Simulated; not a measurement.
# The 3-layer 1T-ZrS2 (AA) between two gates, part 2 of 2

Aim: screening and gap of the neutral 3-layer 1T-ZrS2 (AA) between oppositely charged gates.

Plane-wave DFT, r2SCAN-D4, built-in PAW (the session's first sound run).

So far, gap along the path (eV): step 3 (gated layer, displacement field 0) 1.47; step 4 (displacement field 0.543 V/nm) 1.40; step 5 (displacement field 1.09 V/nm) 1.28; step 6 (displacement field 2.17 V/nm) 1.02; step 7 (displacement field 4.34 V/nm) 0.492.

## (8) The series together (continued)

The smaller of the gaps on the path and on the k-mesh, counted as 0 under 0.03 eV. The gap by displacement field D/eps0:

```csv
displacement field D/eps0 (V/nm),gap (eV)
0.00,1.47
0.54,1.40
1.09,1.28
2.17,1.02
4.34,0.492
```

By hand: 4.34 V/nm over the 26.76 Å between the sheets would give 11.62 V in vacuum; the run has 5.52 V, as over 12.70 Å.

## (9) The same run with other settings

This step: plane-wave DFT, r2SCAN-D4, built-in PAW.

A run with a changed input: it repeats the earlier run at 0.543 V/nm with kpoints.mp_grid.grid from [24, 24, 1] to [19, 19, 1].

The input, input.yaml:

```yaml
crystal:
  lattice:
    - [3.6815714758, 0.0, 0.0]
    - [-1.8407857379, 3.1883344239, 0.0]
    - [0.0, 0.0, 60.2582981052]
  atoms:
    - { symbol: S, position: [0.6666666667, 0.3333333333, 0.377541363] }
    - { symbol: Zr, position: [0.0, 0.0, 0.4014036775] }
    - { symbol: S, position: [0.3333333333, 0.6666666667, 0.4252738482] }
    - { symbol: S, position: [0.6666666667, 0.3333333333, 0.4761407646] }
    - { symbol: Zr, position: [0.0, 0.0, 0.5] }
    - { symbol: S, position: [0.3333333333, 0.6666666667, 0.5238592354] }
    - { symbol: S, position: [0.6666666667, 0.3333333333, 0.5747261518] }
    - { symbol: Zr, position: [0.0, 0.0, 0.5985963225] }
    - { symbol: S, position: [0.3333333333, 0.6666666667, 0.622458637] }
  periodic: [true, true, false]
  symmetry: { detect: true }
kpoints:
  mp_grid: { grid: [19, 19, 1] }
  band_path:
    path: [[0, 0, 0], [0.5, 0, 0], [0.33333333, 0.33333333, 0], [0, 0, 0]]
    npoints: 16
hamiltonian:
  xc: r2scan
  dispersion: d4
scf:
  occupations: { method: fermi_dirac, width: 0.02585 }
  convergence: { dr2_threshold: 1.0e-10 }
output:
  forces: true
  eigenvalues: true
  write_potential: true
  write_density: true
  volumetric_format: npy
external_charges:
  - { charge: 0, barrier: 10, axis: 3, height: 42.008, sigma: 0.25 }
  - { charge: -0.003521, axis: 3, height: 43.508, sigma: 0.5 }
  - { charge: 0, barrier: 10, axis: 3, height: 18.25, sigma: 0.25 }
  - { charge: 0.003521, axis: 3, height: 16.75, sigma: 0.5 }
```

On the command line:

```
$ dft run input.yaml --threads 8 --pin off --max-ram 12288MiB --backend cpu --events-out ev --progress --plain --runs-dir out
```

It took 71 s on 8 threads of Arm Neoverse V2, shared host; peak memory 3.7 GiB.

```
                                                                                quantity  this run  earlier run  difference
                                                                 gap along the path (eV)     1.397        1.397           0
                                                 smallest direct gap along the path (eV)     1.896        1.896      1.0e-6
                                                                  gap on the k-mesh (eV)     1.403        1.397      0.0056
potential beyond the upper barrier and gate, less the barrier, from the Fermi level (eV)     6.380        6.379      4.0e-4
```

Nothing in the table moves by 0.01 in its unit.

The change did no harm here.

## (10) Varying the input: hamiltonian.xc = "rpbe" and basis.xc_grid = 2

This step: plane-wave DFT, r2SCAN-D4, built-in PAW, but for the change named below.

Another changed input: it repeats the earlier run at 0.543 V/nm with hamiltonian.xc from r2scan to rpbe and basis.xc_grid to 2.

input.yaml, as its differences from that of step 9:

```diff
@@ -18,3 +18,3 @@
 kpoints:
-  mp_grid: { grid: [19, 19, 1] }
+  mp_grid: { grid: [24, 24, 1] }
   band_path:
@@ -23,3 +23,3 @@
 hamiltonian:
-  xc: r2scan
+  xc: rpbe
   dispersion: d4
@@ -39 +39,3 @@
   - { charge: 0.003521, axis: 3, height: 16.75, sigma: 0.5 }
+basis:
+  xc_grid: 2
```

Run time: 58 s. Hardware: 8 threads; peak memory 2.4 GiB.

This step gave:

```
gap on the k-mesh                                                                   : 1.126 eV
gap along the path                                                                  : 1.126 eV
smallest direct gap along the path                                                  : 1.614 eV
gap, the smaller of path and mesh                                                   : 1.126 eV
potential beyond the upper barrier and gate, less the barrier, from the Fermi level : 6.133 eV
```

Electronic bands along the path, in eV, zero at the Fermi level of the run, which the smearing sets inside the gap:

```csv
point,band 33,band 34,band 35,band 36,band 37,band 38,band 39,band 40
Γ,-0.65,-0.65,-0.56,-0.56,1.05,1.05,1.12,1.12
halfway,-1.38,-1.20,-1.01,-0.81,0.92,0.99,1.07,2.21
M,-1.67,-1.57,-1.46,-1.38,0.57,0.66,0.74,2.73
halfway,-2.23,-1.93,-1.77,-1.61,1.21,1.31,1.41,2.68
K,-2.27,-2.25,-2.11,-1.94,1.74,1.81,1.89,2.49
halfway,-2.03,-1.14,-1.05,-0.96,1.48,1.55,1.64,1.75
Γ,-0.65,-0.65,-0.56,-0.56,1.05,1.05,1.12,1.12
```

Force by atom:

```csv
atom,x (eV/Å),y (eV/Å),z (eV/Å),size
S1,0.000,0.000,-0.045,0.045
Zr2,0.000,0.000,0.049,0.049
S3,0.000,0.000,0.085,0.085
S4,0.000,0.000,-0.106,0.106
Zr5,0.000,0.000,0.020,0.020
S6,0.000,0.000,0.087,0.087
S7,0.000,0.000,-0.105,0.105
Zr8,0.000,0.000,-0.006,0.006
S9,0.000,0.000,0.023,0.023
```

```
                                                                                quantity  this run  earlier run  difference
                                                                 gap along the path (eV)     1.126        1.397       -0.27
                                                 smallest direct gap along the path (eV)     1.614        1.896       -0.28
                                                                  gap on the k-mesh (eV)     1.126        1.397       -0.27
potential beyond the upper barrier and gate, less the barrier, from the Fermi level (eV)     6.133        6.379       -0.25
```

What moves beyond 0.01 in its unit (for the dipole 0.5 % and 5e-5 e·Å): smallest direct gap along the path (-0.283 eV), gap along the path (-0.271 eV), gap on the k-mesh (-0.271 eV) and potential beyond the upper barrier and gate, less the barrier, from the Fermi level (-0.246 eV).

## (11) Results

```
gap with uncharged gates                 : 1.47 eV
electrostatic distance between the gates : 12.7 Å
geometric distance between the gates     : 26.8 Å
gap at 4.34 V/nm                         : 0.492 eV
```

The gap goes from 1.47 to 0.49 eV at 4.3 V/nm. The layers screen the field: the voltage is that of a vacuum gap 14.1 Å narrower than the real distance. The gates are charged sheets behind model barriers, not atoms. Gaps are the smaller of those on the path and on the mesh; band edges between these points would make them smaller still. Spin-orbit coupling is left out.

[Logs are printed without paths, hosts, clocks, repeated set-up lines and the standing remarks that a program may print on its own settings, such as how far it seeks lower states.]

[Hosts, paths, dates, database ids (printed as entryN), source tags and the programs' standing remarks are cut or masked in the printed files.]

[Maps of the electrostatic potential energy from the program leave out the sawtooth potential of an applied field or a dipole correction, so their vacuum need not be flat; planar profiles and work functions include it.]
